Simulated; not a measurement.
# The stack of 1T-HfSTe under silicene, shifted by a third of the diagonal under a gate, part 3 of 4

Aim: charge, voltage and capacitance of the stack of 1T-HfSTe under silicene, shifted by a third of the diagonal in a field-effect set-up.

Plane-wave DFT, PBEsol-D3(BJ), built-in PAW.

So far. Step 7 (Gated layer, added electrons -2×10¹³ per cm²): Against the uncharged case this takes -1.25 V.

### 8. Gated layer, added electrons 6×10¹³ per cm²

input.yaml reads:

```yaml
crystal:
  lattice:
    - [3.7629441638, 0.0, 0.0]
    - [-1.8814720819, 3.2588052389, 0.0]
    - [0.0, 0.0, 43.3564439149]
  atoms:
    - { symbol: Te, position: [0.6666666667, 0.3333333333, 0.4255422801] }
    - { symbol: Hf, position: [0.0, 0.0, 0.4689434234] }
    - { symbol: S, position: [0.3333333333, 0.6666666667, 0.4982328615] }
    - { symbol: Si, position: [0.0, 0.0, 0.5608697805] }
    - { symbol: Si, position: [0.6666666667, 0.3333333333, 0.5744577199] }
  periodic: [true, true, false]
  symmetry: { detect: true }
total_charge: -0.073576
kpoints:
  mp_grid: { grid: [54, 54, 1] }
  band_path:
    path: [[0, 0, 0], [0.5, 0, 0], [0.33333333, 0.33333333, 0], [0, 0, 0]]
    npoints: 16
hamiltonian:
  xc: pbesol
  dispersion: d3bj
scf:
  occupations: { method: fermi_dirac, width: 0.05 }
  convergence: { dr2_threshold: 1.0e-10 }
output:
  forces: true
  eigenvalues: true
  dos: { projected: true, e_range: [-3, 3], de: 0.01 }
  write_potential: true
  write_density: true
  volumetric_format: npy
  elf: true
external_charges:
  - { charge: 0, barrier: 10, axis: 3, height: 27.906, sigma: 0.25 }
  - { charge: 0.073576, axis: 3, height: 29.406, sigma: 0.42 }
```

Run with:

```sh
$ dft run input.yaml --threads 4 --pin off --max-ram 12288MiB --backend cpu --events-out ev --progress --plain --runs-dir out
```

Numbers of over 12 decimals in the logs are rounded to 6 here.

Log:

```text
[...]
Crystal: 5 atoms, lattice volume = 531.667 Å³
Basis set: ecut = 420 eV, 10465 PW (Γ), exchange–correlation on 54×54×600 points (8 copies of the dense FFT grid, shifted against one another)
Bands: 34, of which v1, the nominal top of the filled ones, is band 28 counted from 1 (27 counted from 0)
Symmetry: 6 space group operations
[...]
k-points: 271 of 2916 (time reversal used)
[...]
--- Band table (eV; the first three rows and the last of 271) ---
  k-point 0: bands = [... 24 lower, -3.8022, -3.8022, -2.6551, -2.6551, -2.1187, -2.1187, -1.3618, -0.4276, ... 2 higher]
  k-point 1: bands = [... 24 lower, -3.8393, -3.8113, -2.7188, -2.6869, -2.0954, -2.0851, -1.3441, -0.4212, ... 2 higher]
  k-point 2: bands = [... 24 lower, -3.9454, -3.8381, -2.8754, -2.7652, -2.0557, -2.0014, -1.2946, -0.4069, ... 2 higher]
  k-point 270: bands = [... 24 lower, -5.9695, -5.8208, -5.3555, -3.2135, -3.1358, -1.1362, -1.1089, -0.8018, ... 2 higher]
[key lines of the parts left out:]
SCF converged after 12 iterations
Free energy (F): -24631.113231 eV
Fermi energy:    -2.852147 eV
```

The job ended after 3.4 min (4 threads of Arm Neoverse V2, shared host; peak memory 3.3 GiB).

Running mean over a fixed 2.7 Å (it still follows the layers) of the planar mean; beyond a gate it holds the 10 eV model barrier. Table of electron's electrostatic potential energy less the Fermi level by z:

z (Å), electron's electrostatic potential energy less the Fermi level (eV) and a bar from the least value:
```
        4        4.7 ####################
        5        4.7 ####################
        6        4.7 ####################
        7        4.7 ####################
        8        4.7 ####################
        9        4.7 ####################
       10        4.7 ####################
       11        4.7 ####################
       12        4.7 ####################
       13        4.7 ####################
       14        4.7 ###################
       15        4.7 ###################
       16        4.4 ###################
       17        2.4 ################
       18       -0.1 ############
       19       -3.8 ######
       20       -6.9 #
       21       -7.2 
       22       -3.1 #######
       23       -2.0 #########
       24       -5.5 ###
       25       -6.0 ##
       26       -1.4 ##########
       27        4.5 ###################
       28        7.8 #########################
       29       10.6 #############################
       30       11.1 ##############################
       31       11.0 ##############################
       32       11.0 ##############################
       33       11.0 ##############################
       34       11.0 ##############################
       35       11.0 ##############################
       36       11.0 ##############################
       37       11.0 ##############################
       38       11.0 ##############################
       39       11.0 ##############################
```

Against the uncharged case this takes +3.55 V.

### 9. Gated layer, added electrons -6×10¹³ per cm²

Edit input.yaml of step 8 so:

```diff
@@ -13,3 +13,3 @@
   symmetry: { detect: true }
-total_charge: -0.073576
+total_charge: 0.073576
 kpoints:
@@ -35,2 +35,2 @@
   - { charge: 0, barrier: 10, axis: 3, height: 27.906, sigma: 0.25 }
-  - { charge: 0.073576, axis: 3, height: 29.406, sigma: 0.42 }
+  - { charge: -0.073576, axis: 3, height: 29.406, sigma: 0.42 }
```

Log:

```text
[...]
Crystal: 5 atoms, lattice volume = 531.667 Å³
Basis set: ecut = 420 eV, 10465 PW (Γ), exchange–correlation on 54×54×600 points (8 copies of the dense FFT grid, shifted against one another)
Bands: 34, of which v1, the nominal top of the filled ones, is band 28 counted from 1 (27 counted from 0)
Symmetry: 6 space group operations
[...]
k-points: 271 of 2916 (time reversal used)
[...]
--- Band table (eV; the first three rows and the last of 271) ---
  k-point 0: bands = [... 24 lower, -7.0960, -7.0960, -6.2812, -6.2812, -5.7362, -5.7362, -4.9439, -3.5988, ... 2 higher]
  k-point 1: bands = [... 24 lower, -7.1330, -7.1053, -6.3441, -6.3125, -5.7132, -5.7029, -4.9255, -3.5854, ... 2 higher]
  k-point 2: bands = [... 24 lower, -7.2387, -7.1325, -6.4995, -6.3900, -5.6734, -5.6197, -4.8740, -3.5592, ... 2 higher]
  k-point 270: bands = [... 24 lower, -9.5836, -9.3641, -8.9827, -6.5112, -6.2676, -4.7248, -4.6680, -4.4043, ... 2 higher]
[key lines of the parts left out:]
SCF converged after 15 iterations
Free energy (F): -24630.437667 eV
Fermi energy:    -6.605353 eV
```

Elapsed: 3.9 min, on 4 threads; peak memory 3.3 GiB; 15 min of CPU time.

Against the uncharged case this takes -3.82 V.

### 10. The series together

This step: plane-wave DFT, PBEsol-D3(BJ), built-in PAW; charging by gates.

The potential behind each gate is read from every run and counted from the uncharged case.

Voltage on the gate against the layer's Fermi level, from the uncharged case. Table of gate voltage by added electrons:

| added electrons (10¹³ per cm²) | gate voltage (V) |
| --- | --- |
| -6.00 | -3.82 |
| -2.00 | -1.25 |
| -0.50 | -0.307 |
| 0.00 | 0 |
| 0.50 | 0.305 |
| 2.00 | 1.21 |
| 6.00 | 3.55 |

Charge step over voltage step between neighbouring densities. Total capacitance against added electrons:

| added electrons (10¹³ per cm²) | total capacitance (µF/cm²) |
| --- | --- |
| -4.00 | 2.50 |
| -1.25 | 2.55 |
| -0.25 | 2.61 |
| 0.25 | 2.63 |
| 1.25 | 2.66 |
| 4.00 | 2.74 |

Work function of the face away from the gate. The work function of the far face by added electrons:

| added electrons (1e13 /cm²) | work function of the far face (eV) |
| --- | --- |
| -6.00 | 4.86 |
| -2.00 | 4.76 |
| -0.50 | 4.74 |
| 0.00 | 4.74 |
| 0.50 | 4.73 |
| 2.00 | 4.73 |
| 6.00 | 4.72 |

By hand: 10¹³ electrons per cm² are 0.001 e/Å², which by Gauss's law end a field of 0.181 V/Å. At 6×10¹³ holes per cm² the field towards a gate is 1.086 V/Å, which over the 4.5 Å from the outer atoms would drop 4.89 V; the run needs 3.82 V.

### 11. Relaxing the charged layer, added electrons -6×10¹³ per cm²

This step: plane-wave DFT, PBEsol-D3(BJ), built-in PAW.

The charged layer is pulled towards the gate and its bonds change, so the atoms are relaxed with one height held.

input.yaml, the sections that differ from step 9:

```yaml
kpoints:
  mp_grid: { grid: [18, 18, 1] }
scf:
  occupations: { method: fermi_dirac, width: 0.05 }
  convergence: { dr2_threshold: 1.0e-09 }
relax:
  f_tol: 0.003
  max_steps: 50
  constraints: [{ site: 2, fix: z }]
output:
  write_potential: true
  write_density: true
  volumetric_format: npy
# crystal, total_charge, hamiltonian, external_charges: as in step 9
```

Log:

```text
[...]
Crystal: 5 atoms, lattice volume = 531.667 Å³
Basis set: ecut = 420 eV, 10465 PW (Γ), exchange–correlation on 54×54×600 points (8 copies of the dense FFT grid, shifted against one another)
Bands: 34, of which v1, the nominal top of the filled ones, is band 28 counted from 1 (27 counted from 0)
Symmetry: 6 space group operations
[...]
k-points: 37 of 324 (time reversal used)
[...]
SCF iter   1: F=—  HF=-24631.342449 eV  |F-HF|=—  |Δ(HF+E_count)|=         —  Δρ=1.95e-2  dr2=2.92e0  ethr=3.10e-3  ⟨swp⟩=16.1  Hψ=10038  notcnv=0
[...]
SCF iter  13: F=-24630.437582 eV  HF=-24630.437582 eV  |F-HF|=6.91e-9  |Δ(HF+E_count)|=   1.71e-8  Δρ=1.95e-7  dr2=3.63e-10  ethr=1.79e-12  ⟨swp⟩=14.3  Hψ=11626  notcnv=0
SCF 1 converged in 13 iterations: F = -24630.437582 eV  dr2 = 3.63e-10
[...]
relax step   1: F+E_penalty+E_count = -24630.43758227 eV  Δ(F+E_penalty+E_count) = +0.000e0 eV  max|allowed force component| = 1.282e-1 eV/Å  Δτ_max = 0.0000 Å  (13 SCF iters, accepted)
[...]
SCF iter  11: F=-24630.437414 eV  HF=-24630.437414 eV  |F-HF|=1.27e-9  |Δ(HF+E_count)|=   1.87e-9  Δρ=1.36e-7  dr2=6.15e-11  ethr=1.79e-12  ⟨swp⟩=13.0  Hψ=10825  notcnv=0
SCF 2 converged in 11 iterations: F = -24630.437414 eV  dr2 = 6.15e-11
relax step   2: F+E_penalty+E_count = -24630.43741398 eV  Δ(F+E_penalty+E_count) = +1.683e-4 eV  max|allowed force component| = 8.789e-2 eV/Å  Δτ_max = 0.0386 Å  (11 SCF iters, rejected (line search))
SCF iter   1: F=—  HF=-24630.440016 eV  |F-HF|=—  |Δ(HF+E_count)|=         —  Δρ=8.45e-4  dr2=9.62e-3  ethr=1.56e-4  ⟨swp⟩=4.8  Hψ=3048  notcnv=0  defer=24
[...]
SCF iter  10: F=-24630.438194 eV  HF=-24630.438194 eV  |F-HF|=1.26e-9  |Δ(HF+E_count)|=   2.98e-9  Δρ=1.71e-7  dr2=2.42e-10  ethr=1.79e-12  ⟨swp⟩=13.9  Hψ=11114  notcnv=0
SCF 3 converged in 10 iterations: F = -24630.438194 eV  dr2 = 2.42e-10
relax step   3: F+E_penalty+E_count = -24630.43819426 eV  Δ(F+E_penalty+E_count) = -6.120e-4 eV  max|allowed force component| = 1.698e-2 eV/Å  Δτ_max = 0.0110 Å  (10 SCF iters, accepted)
[...]
relax step   4: F+E_penalty+E_count = -24630.43822333 eV  Δ(F+E_penalty+E_count) = -2.907e-5 eV  max|allowed force component| = 1.050e-2 eV/Å  Δτ_max = 0.0074 Å  (9 SCF iters, accepted)
[...]
relax step   5: F+E_penalty+E_count = -24630.43823893 eV  Δ(F+E_penalty+E_count) = -1.560e-5 eV  max|allowed force component| = 4.889e-3 eV/Å  Δτ_max = 0.0044 Å  (9 SCF iters, accepted)
SCF iter   1: F=—  HF=-24630.438289 eV  |F-HF|=—  |Δ(HF+E_count)|=         —  Δρ=1.84e-5  dr2=4.60e-6  ethr=6.32e-8  ⟨swp⟩=3.1  Hψ=2498  notcnv=0  defer=24
[...]
SCF iter   7: F=-24630.438241 eV  HF=-24630.438241 eV  |F-HF|=2.07e-10  |Δ(HF+E_count)|=  7.60e-10  Δρ=1.42e-7  dr2=3.34e-10  ethr=1.79e-12  ⟨swp⟩=13.4  Hψ=11071  notcnv=0
SCF 6 converged in 7 iterations: F = -24630.438241 eV  dr2 = 3.34e-10
relax step   6: F+E_penalty+E_count = -24630.43824060 eV  Δ(F+E_penalty+E_count) = -1.675e-6 eV  max|allowed force component| = 8.485e-5 eV/Å  Δτ_max = 0.0009 Å  (7 SCF iters, accepted)
[...]
the band table was solved once a step of the walk had ended and its energy, with any forces and stress, was formed, with the checks that follow a solve (8710 applications of the Hamiltonian). They found nothing against the state; the energy, forces and stress were not computed again (output.eigenvalues in the input reference)
SCF converged after 7 iterations
Free energy (F): -24630.438241 eV
[...]
Internal energy: -24630.434786 eV  (E = F + TS)
E sigma→0 (E₀):  -24630.436513 eV
Entropy (-TS):   -0.003455 eV (-0.691 meV/atom)
Fermi energy:    -6.608999 eV
[...]
--- Forces (eV/Å), atoms and charges each counted from 1 ---
  atom   1  Te     0.00000000     0.00000000    -0.00004138
  atom   2  Hf     0.00000000    -0.00000000    -0.00008485
  atom   3  S      0.00000000    -0.00000000     0.00592304
  atom   4  Si     0.00000000     0.00000000    -0.00003971
  atom   5  Si     0.00000000    -0.00000000     0.00002106
  external charge   1     0.00000000     0.00000000     0.03416675
  external charge   2     0.00000000     0.00000000    -0.03994444
  max |Σ_I F_I| component, the external charges' with the atoms': 4.66e-7 eV/Å
--- Band table (eV; the first three rows and the last of 37) ---
  k-point 0: bands = [... 24 lower, -7.0933, -7.0933, -6.2480, -6.2480, -5.7313, -5.7313, -4.9089, -3.5994, ... 2 higher]
  k-point 1: bands = [... 24 lower, -7.3971, -7.1732, -6.6748, -6.4613, -5.6409, -5.5018, -4.7659, -3.5444, ... 2 higher]
  k-point 2: bands = [... 24 lower, -7.9552, -7.3807, -7.3772, -6.7865, -5.6890, -5.1384, -4.5561, -3.6340, ... 2 higher]
  k-point 36: bands = [... 24 lower, -9.5724, -9.3546, -8.9741, -6.5190, -6.2663, -4.7389, -4.6619, -4.4048, ... 2 higher]
--- Relaxed structure (6 steps of the walk, 5 accepted, 0 SCFs on fresh bases) ---
  F+E_penalty+E_count = -24630.43824060 eV   max|allowed force component| = 8.485e-5 eV/Å
  cell:  # Å, volume = 531.6672 Å³
    - [3.762944, 0.0, 0.0]
    - [-1.881472, 3.258805, 0.0]
    - [0.0, 0.0, 43.3564439149]
  atoms:
    - { symbol: Te, position: [0.666667, 0.333333, 0.425590] }
    - { symbol: Hf, position: [1.5543122343879775e-17, -8.881784196952787e-17, 0.469192] }
    - { symbol: S, position: [0.333333, 0.666667, 0.498233] }
    - { symbol: Si, position: [1.5543122343879805e-17, -8.881784196952781e-17, 0.561082] }
    - { symbol: Si, position: [0.666667, 0.333333, 0.574675] }
```

Elapsed: 1.7 min, on 4 threads; peak memory 1.2 GiB; 6.8 min of CPU time.

Step by step:

| step | energy less that of the first step (eV) | largest force component (eV/Å) |
| --- | --- | --- |
| 1 | 0.0000 | 0.1282 |
| 2 | 0.0002 | 0.0879 |
| 3 | -0.0006 | 0.0170 |
| 4 | -0.0006 | 0.0105 |
| 5 | -0.0007 | 0.0049 |
| 6 | -0.0007 | 0.0001 |

Relaxation step 2 was tried and not accepted.

Forces are held to the 6 operations that the run works with; a distortion that breaks them can't arise in this run.

The atoms that moved most (Å):

| atom | dx | dy | dz | length |
| --- | --- | --- | --- | --- |
| Hf2 | 0.000 | 0.000 | 0.011 | 0.011 |
| Si5 | 0.000 | 0.000 | 0.009 | 0.009 |
| Si4 | 0.000 | 0.000 | 0.009 | 0.009 |

The relaxed structure:

```cif
data_structure
_symmetry_space_group_name_H-M 'P 1'
_symmetry_Int_Tables_number 1
_cell_length_a 3.7629
_cell_length_b 3.7629
_cell_length_c 43.3564
_cell_angle_alpha 90.000
_cell_angle_beta 90.000
_cell_angle_gamma 120.000
_cell_volume 531.67
loop_
_atom_site_label
_atom_site_type_symbol
_atom_site_fract_x
_atom_site_fract_y
_atom_site_fract_z
_atom_site_occupancy
Te1 Te 0.66667 0.33333 0.42559 1
Hf2 Hf 0.00000 0.00000 0.46919 1
S3 S 0.33333 0.66667 0.49823 1
Si4 Si 0.00000 0.00000 0.56108 1
Si5 Si 0.66667 0.33333 0.57467 1
```

This step gave:

```
energy at zero smearing                                                             : -24630.4365 eV
potential beyond the upper barrier and gate, less the barrier, from the Fermi level : 8.346 eV
```

The relaxation took 6 steps and lowered the energy by 6.6e-4 eV; the largest force on the free atoms ends at 8.5e-5 eV/Å.

[end of part 3 of 4]

[Logs are printed without paths, hosts, clocks, repeated set-up lines and the standing remarks that a program may print on its own settings, such as how far it seeks lower states.]

[Hosts, paths, dates, database ids (printed as entryN), source tags and the programs' standing remarks are cut or masked in the printed files.]

[Maps of the electrostatic potential energy from the program leave out the sawtooth potential of an applied field or a dipole correction, so their vacuum need not be flat; planar profiles and work functions include it.]
